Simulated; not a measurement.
# NaI(001) slab, 2 layers: phonon inputs changed, part 2 of 2

Which inputs matter for the phonons of NaI(001) slab, 2 layers, and which break the run?

DFT PBE, scalar-relativistic, plane waves, PAW.

So far, highest frequency on the path or at a solved wavevector (cm⁻¹): step 3 (response at finite wavevector) 167.

### 4. Test: looser force threshold

The change under test: looser force threshold. Small displacements give small forces, which a loose threshold can swamp. Against the base run the input also has finite displacements, to which this key belongs, in place of linear response, in the unit cell, no typed dielectric and Born tensors and a cap on SCF iterations.

The input, input.yaml:

```yaml
crystal:
  lattice:
    - [3.1852101154, 3.1852101154, 0.0]
    - [-3.1852101154, 3.1852101154, 0.0]
    - [0.0, 0.0, 30.2699722]
  atoms:
    - { symbol: I, position: [0.5, 0.5, 0.2096104864] }
    - { symbol: I, position: [0.0, 0.0, 0.3267296164] }
    - { symbol: Na, position: [0.0, 0.0, 0.2212997027] }
    - { symbol: Na, position: [0.5, 0.5, 0.3150404001] }
  periodic: [true, true, false]
kpoints:
  mp_grid: { grid: [4, 4, 1] }
hamiltonian:
  xc: pbe
scf:
  occupations: { method: fixed }
  max_iter: 90
output:
  eigenvalues: true
phonons:
  method: fd
  supercell: [1, 1, 1]
  dr2_threshold: 0.0001
  amplitude: 0.002
```

Run with:

```sh
$ dft run input.yaml --threads 8 --pin off --max-ram 14336MiB --backend cpu --events-out ev --progress --plain --runs-dir out
```

Numbers of over 12 decimals in the logs are rounded to 6 here.

Log:

```text
Warning: phonons.dr2_threshold = 1e-4 eV is looser than this run's default, which is 1e-7 eV or tighter. The error in the forces grows as the threshold's square root, so leave the key out unless less accurate forces are enough
[...]
Crystal: 4 atoms, lattice volume = 614.212 Å³
Basis set: ecut = 420 eV, 12029 PW (Γ), exchange–correlation on 64×64×432 points (8 copies of the dense FFT grid, shifted against one another)
Bands: 32, of which v1, the nominal top of the filled ones, is band 26 counted from 1 (25 counted from 0)
Symmetry: 16 space group operations
k-points: 6 of 16
[...]
SCF iter   1: F=—  HF=-18003.569006 eV  |F-HF|=—  |Δ(HF+E_count)|=         —  Δρ=2.74e-4  dr2=8.23e-4  ethr=1.77e-3  ⟨swp⟩=7.8  Hψ=803  notcnv=0  defer=24
[...]
SCF iter   6: F=-18003.570463 eV  HF=-18003.570462 eV  |F-HF|=2.89e-7  |Δ(HF+E_count)|=   1.94e-6  Δρ=3.85e-6  dr2=2.43e-7  ethr=2.02e-8  ⟨swp⟩=24.3  Hψ=1746  notcnv=0
SCF 1 converged in 6 iterations: F = -18003.570463 eV  dr2 = 2.43e-7
[...]
Symmetry: 2 space group operations
k-points: 7 of 16 (time reversal used)
[...]
iter 1 solved again at ethr=8.62e-9 eV; its pass at ethr=3.10e-3 eV (dr2=4.48e-6 eV) is discarded
[...]
SCF iter   3: F=-18003.570461 eV  HF=-18003.570460 eV  |F-HF|=4.85e-8  |Δ(HF+E_count)|=   1.07e-7  Δρ=1.54e-6  dr2=2.51e-8  ethr=2.55e-10  ⟨swp⟩=3.7  Hψ=837  notcnv=0
SCF 2 converged in 3 iterations: F = -18003.570461 eV  dr2 = 2.51e-8
[...]
SCF iter   3: F=-18003.570461 eV  HF=-18003.570461 eV  |F-HF|=1.59e-7  |Δ(HF+E_count)|=   2.37e-7  Δρ=1.35e-6  dr2=1.07e-8  ethr=1.46e-10  ⟨swp⟩=4.0  Hψ=824  notcnv=0
SCF 3 converged in 3 iterations: F = -18003.570461 eV  dr2 = 1.07e-8
[...]
SCF iter   3: F=-18003.570460 eV  HF=-18003.570460 eV  |F-HF|=4.77e-8  |Δ(HF+E_count)|=   3.43e-8  Δρ=3.98e-6  dr2=1.11e-7  ethr=1.17e-9  ⟨swp⟩=4.3  Hψ=972  notcnv=0
SCF 4 converged in 3 iterations: F = -18003.570460 eV  dr2 = 1.11e-7
[...]
SCF iter   3: F=-18003.570461 eV  HF=-18003.570461 eV  |F-HF|=1.36e-7  |Δ(HF+E_count)|=   2.52e-7  Δρ=1.53e-6  dr2=1.37e-8  ethr=1.34e-10  ⟨swp⟩=3.4  Hψ=809  notcnv=0
SCF 5 converged in 3 iterations: F = -18003.570461 eV  dr2 = 1.37e-8
[...]
SCF converged after 6 iterations
Free energy (F): -18003.570463 eV
[...]
Internal energy: -18003.570463 eV  (E = F + TS)
E sigma→0 (E₀):  -18003.570463 eV
Fermi energy:    -6.184988 eV
[...]
--- Forces (eV/Å), atoms counted from 1 ---
  atom   1  I      0.00000000     0.00000000     0.00020024
  atom   2  I      0.00000000     0.00000000    -0.00020024
  atom   3  Na     0.00000000     0.00000000    -0.00011874
  atom   4  Na     0.00000000     0.00000000     0.00011874
  max |Σ_I F_I| component: 7.75e-26 eV/Å
--- Band table (eV; the first three rows and the last of 6) ---
  k-point 0: bands = [... 22 lower, -6.4807, -6.4807, -6.2091, -6.2091, -2.2655, -1.4707 (-1.4707°), -0.3661 (-0.3720°), -0.0896 (-0.1194°), ... 2 higher]
  k-point 1: bands = [... 22 lower, -6.8295, -6.3936, -6.3835, -6.1850, -1.3178 (-1.3179°), -0.9496 (-0.9496°), 0.0359 (0.0331°), 0.2092 (0.2003°), ... 2 higher]
  k-point 2: bands = [... 22 lower, -6.6174, -6.6174, -6.2210, -6.2210, -0.6305, -0.6305, 0.3900, 0.3900, ... 2 higher]
  k-point 5: bands = [... 22 lower, -7.1988, -7.1988, -6.5714, -6.5714, -1.2873, -1.2873, 0.0366, 0.0366, ... 2 higher]
  ° read free of the cell's end (the report's vacuum.weakly_bound_levels)
--- Phonons: 4 displaced members + reference (amplitude 0.002 Å, Σ member SCF iterations 12) ---
  symmetry images taken by strict's conditions (phonons.symmetry_images: auto; settled by no image being taken that strict refuses)
  ASR residual: 3.050e-2 → 0.000e0 eV/Å²; symmetrization residual: 3.054e-3 eV/Å²
  largest component of a force at the reference: 2.0e-4 eV/Å
  ASR residual per site (eV/Å²): 2.20e-2 2.20e-2 3.05e-2 3.05e-2
[...]
zero-point energy: 0.059448 eV/cell   skipped modes (ω ≤ 0): 3   left out of the sums: 1.28e-3 of the cell's modes: C_V's classical limit lies that fraction below 3 k_B per atom; for a crystal, a wire or a layer, F and S can be off by more, and a phonons.interpolated_qmesh denser along its periods is the remedy for the sampling
```

Elapsed: 5.9 s, on 8 threads of Arm Neoverse V1, shared host; peak memory 1 GiB; 43 s of CPU time.

The run finished. A setting was moved off its sound value on purpose, so it serves as a test and not as the result.

The fault put into the input: a force threshold too loose for the displacement.

### 5. Test: a typed displacement of 0.08 Å

The change under test: a typed displacement of 0.08 Å. A short step drowns in force noise and a long one picks up anharmonic terms. Against the base run the input also has finite displacements, to which this key belongs, in place of linear response, in the unit cell and no typed dielectric and Born tensors.

input.yaml, as its differences from that of step 4:

```diff
@@ -17,3 +17,2 @@
   occupations: { method: fixed }
-  max_iter: 90
 output:
@@ -23,3 +22,2 @@
   supercell: [1, 1, 1]
-  dr2_threshold: 0.0001
-  amplitude: 0.002
+  amplitude: 0.08
```

Log:

```text
[...]
Crystal: 4 atoms, lattice volume = 614.212 Å³
Basis set: ecut = 420 eV, 12029 PW (Γ), exchange–correlation on 64×64×432 points (8 copies of the dense FFT grid, shifted against one another)
Bands: 32, of which v1, the nominal top of the filled ones, is band 26 counted from 1 (25 counted from 0)
Symmetry: 16 space group operations
k-points: 6 of 16
[...]
SCF iter   1: F=—  HF=-18003.569006 eV  |F-HF|=—  |Δ(HF+E_count)|=         —  Δρ=2.74e-4  dr2=8.23e-4  ethr=1.77e-3  ⟨swp⟩=7.8  Hψ=803  notcnv=0  defer=24
[...]
SCF iter   9: F=-18003.570463 eV  HF=-18003.570463 eV  |F-HF|=6.44e-10  |Δ(HF+E_count)|=   4.75e-9  Δρ=2.43e-8  dr2=4.27e-12  ethr=1.92e-12  ⟨swp⟩=24.8  Hψ=1469  notcnv=0
SCF 1 converged in 9 iterations: F = -18003.570463 eV  dr2 = 4.27e-12
[...]
Symmetry: 2 space group operations
k-points: 7 of 16 (time reversal used)
[...]
SCF iter   8: F=-18003.566884 eV  HF=-18003.566884 eV  |F-HF|=7.86e-10  |Δ(HF+E_count)|=   2.45e-9  Δρ=1.19e-7  dr2=7.08e-11  ethr=1.00e-12  ⟨swp⟩=5.6  Hψ=1078  notcnv=0
SCF 2 converged in 8 iterations: F = -18003.566884 eV  dr2 = 7.08e-11
[...]
SCF iter   7: F=-18003.566869 eV  HF=-18003.566869 eV  |F-HF|=2.51e-10  |Δ(HF+E_count)|=  3.60e-10  Δρ=3.68e-8  dr2=6.83e-12  ethr=1.00e-12  ⟨swp⟩=5.0  Hψ=742  notcnv=0
SCF 3 converged in 7 iterations: F = -18003.566869 eV  dr2 = 6.83e-12
[...]
SCF iter   1: F=—  HF=-18003.567621 eV  |F-HF|=—  |Δ(HF+E_count)|=         —  Δρ=6.07e-4  dr2=5.90e-3  ethr=6.90e-6  ⟨swp⟩=4.3  Hψ=1224  notcnv=0  defer=28
eigensolver tolerance schedule calibrated: the retry pair's looser diagonalisation under-reported the residual by θ = 0.39 (0.15/decade); ethr = c·dr2/N_el runs at the constant in force after the calibration composes with the one it found (an armed cap, an earlier calibration), c = 4.6e-2
[...]
SCF iter   2: F=—  HF=-18003.566454 eV  |F-HF|=—  |Δ(HF+E_count)|=   1.17e-3  Δρ=2.93e-4  dr2=7.79e-4  ethr=5.20e-6  ⟨swp⟩=4.3  Hψ=421  notcnv=0  defer=28
[...]
SCF iter   8: F=-18003.566380 eV  HF=-18003.566380 eV  |F-HF|=5.75e-10  |Δ(HF+E_count)|=   6.58e-9  Δρ=1.71e-7  dr2=9.49e-11  ethr=1.00e-12  ⟨swp⟩=4.9  Hψ=1134  notcnv=0
SCF 4 converged in 8 iterations: F = -18003.566380 eV  dr2 = 9.49e-11
[...]
SCF iter   7: F=-18003.566185 eV  HF=-18003.566185 eV  |F-HF|=2.40e-10  |Δ(HF+E_count)|=  5.57e-10  Δρ=9.69e-8  dr2=4.85e-11  ethr=1.00e-12  ⟨swp⟩=4.7  Hψ=1078  notcnv=0
SCF 5 converged in 7 iterations: F = -18003.566185 eV  dr2 = 4.85e-11
SCF converged after 9 iterations
Free energy (F): -18003.570463 eV
[...]
Internal energy: -18003.570463 eV  (E = F + TS)
E sigma→0 (E₀):  -18003.570463 eV
Fermi energy:    -6.185374 eV
[...]
--- Forces (eV/Å), atoms counted from 1 ---
  atom   1  I     -0.00000000     0.00000000     0.00033779
  atom   2  I     -0.00000000     0.00000000    -0.00033779
  atom   3  Na     0.00000000     0.00000000    -0.00010594
  atom   4  Na     0.00000000     0.00000000     0.00010594
  max |Σ_I F_I| component: 5.42e-20 eV/Å
--- Band table (eV; the first three rows and the last of 6) ---
  k-point 0: bands = [... 22 lower, -6.4811, -6.4811, -6.2095, -6.2095, -2.2662, -1.4715 (-1.4714°), -0.3758 (-0.3821°), -0.1067 (-0.1364°), ... 2 higher]
  k-point 1: bands = [... 22 lower, -6.8299, -6.3940, -6.3839, -6.1854, -1.3187 (-1.3187°), -0.9506 (-0.9507°), 0.0300 (0.0269°), 0.1994 (0.1899°), ... 2 higher]
  k-point 2: bands = [... 22 lower, -6.6178, -6.6178, -6.2214, -6.2214, -0.6312, -0.6312, 0.3888, 0.3888, ... 2 higher]
  k-point 5: bands = [... 22 lower, -7.1992, -7.1992, -6.5718, -6.5718, -1.2878, -1.2878, 0.0360, 0.0360, ... 2 higher]
  ° read free of the cell's end (the report's vacuum.weakly_bound_levels)
[...]
ASR residual: 1.748e-4 → 0.000e0 eV/Å²; symmetrization residual: 1.061e-4 eV/Å²
  largest component of a force at the reference: 3.4e-4 eV/Å
  ASR residual per site (eV/Å²): 1.33e-4 1.33e-4 1.75e-4 1.75e-4
[...]
```

Wall time 8.2 s (8 threads); peak memory 1 GiB.

Numbers from this step:

| Item | Value |
| --- | --- |
| sum-rule residual before enforcement | 1.75e-4 eV/Å² |
| lowest optical zone-centre mode | 33.04 cm⁻¹ |

Without the LO-TO term. Patterns of degenerate modes are one choice out of their space. The modes at Γ (shares of kinetic energy by element, %):

```tsv
mode	frequency (cm⁻¹)	symmetry	I %	Na %
1	0.0	acoustic	85	15
2	0.0	acoustic	85	15
3	0.0	acoustic	85	15
4	33.0	Eg	87	13
5	33.0	Eg	87	13
6	55.9	A1g	97	3
7	108.9	A1g	3	97
8	119.6	Eu	15	85
9	119.6	Eu	15	85
10	123.2	Eg	13	87
11	123.2	Eg	13	87
12	143.5	A2u	15	85
```

With finite displacements and a typed displacement of 0.08 Å in place of linear response, the modes at Γ move by up to 0.8 cm⁻¹.

### 6. Outcome

```yaml
highest_optical_mode_at_the_zone_centre_no_lo_to_term_base: 144 cm⁻¹
lowest_optical_zone_centre_mode_base: 33.1 cm⁻¹
highest_optical_mode_at_the_zone_centre_no_lo_to_term_a_typed_displacement_of_0p08_a: 143 cm⁻¹
lowest_optical_zone_centre_mode_a_typed_displacement_of_0p08_a: 33.0 cm⁻¹
```

In words: Of the tests that ran, the largest move (2.7 cm⁻¹) comes with looser force threshold. With finite displacements and looser force threshold in place of linear response, the modes at Γ move by up to 2.7 cm⁻¹, and the result is not to be trusted. With finite displacements and a typed displacement of 0.08 Å in place of linear response, the modes at Γ move by up to 0.8 cm⁻¹. In a sheet or slab the interpolated bending branch near Γ is rough, since the rotational sum rule isn't imposed. Dielectric tensors refer to the cell with its vacuum. Spin-orbit coupling is left out, which can matter for the heavy elements here. The starting cell was built on a prototype and not taken from a measurement. These are harmonic frequencies at zero temperature: anharmonic shifts, linewidths and thermal expansion are left out.

[Logs are printed without paths, hosts, clocks, repeated set-up lines and the standing remarks that a program may print on its own settings, such as how far it seeks lower states.]

[Hosts, paths, dates, database ids (printed as entryN), source tags and the programs' standing remarks are cut or masked in the printed files.]
